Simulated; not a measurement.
Records of electronic-structure calculations.

**Cu2Te (model cell, started as cuprite): from the cell to its phonons**

It takes space group Pn-3m (No. 224, cubic). The conventional cell has a = 5.548 Å, b = 5.548 Å, c = 5.548 Å, α = 90.00°, β = 90.00°, γ = 90.00°. Te has 4 Cu at 2.40 Å nearest. Nearest to Cu lie 2 Te at 2.40 Å. Farther neighbours and most contacts between anions are not listed.

```xyz
6
Lattice="5.5476 0.0000 0.0000 0.0000 5.5476 0.0000 0.0000 0.0000 5.5476" Properties=species:S:1:pos:R:3 pbc="T T T"
Te    0.0000    0.0000    0.0000
Te    2.7738    2.7738    2.7738
Cu    1.3869    1.3869    1.3869
Cu    4.1607    4.1607    1.3869
Cu    4.1607    1.3869    4.1607
Cu    1.3869    4.1607    4.1607
```

```yaml
method: DFT PBEsol, scalar-relativistic, plane waves, PAW
program: unnamed code
settings_of_one_run: cutoff 420 eV, 4×4×4 k-mesh, 2×2×2 q-mesh, fixed occupations
cost: 5 runs, 3.4 min in all on 8 threads of Arm Neoverse V2, shared host (the runs of this entry)
notes: The structure was built from a prototype and need not be the compound’s stable phase. In doubt: the program warns that the response may not be converged on this k-mesh (in some of the runs), which bears on the force constants and all frequencies. The program’s warnings: phonon interpolation lacks quadrupole term and vibrations at or below zero. The program warns that the interpolation holds no quadrupole term, so branches close to Γ can be off in this crystal. Spin-orbit coupling is left out, which can matter for the heavy elements here. The starting cell was built on a prototype and not taken from a measurement, so the phase need not exist. With the macroscopic field of the longitudinal modes the top of the zone-centre spectrum lies at 294 cm⁻¹, against 293 cm⁻¹ without it. These are harmonic frequencies at zero temperature: anharmonic shifts, linewidths and thermal expansion are left out.
space_group_after_relaxation_within_0p01_a: Pn-3m
volume_per_atom: 28.5 Å³
gap_on_the_k_mesh: 1.99 eV
highest_optical_mode_at_the_zone_centre_no_lo_to_term: 293 cm⁻¹
top_of_the_zone_centre_spectrum_with_the_field: 294 cm⁻¹
lowest_optical_zone_centre_mode: -35.2 cm⁻¹
lowest_mode_on_the_q_mesh_acoustic_modes_at_gamma_apart: -38.4 cm⁻¹
highest_frequency_on_the_path_or_at_a_solved_wavevector: 294 cm⁻¹
imaginary_modes_on_the_2x2x2_q_mesh: yes
```

Modes are clearly imaginary (beyond 10i cm⁻¹) at 4 of the 4 irreducible wavevectors, most at q = (-0.5, -0.5, -0.5) (38.4i cm⁻¹), so this structure is not a minimum of the energy. Without the field, the optical modes at Γ span -35 to 293 cm⁻¹ (negative means imaginary).

[Logs are printed without paths, hosts, clocks, repeated set-up lines and the standing remarks that a program may print on its own settings, such as how far it seeks lower states.]

[Hosts, paths, dates, database ids (printed as entryN), source tags and the programs' standing remarks are cut or masked in the printed files.]
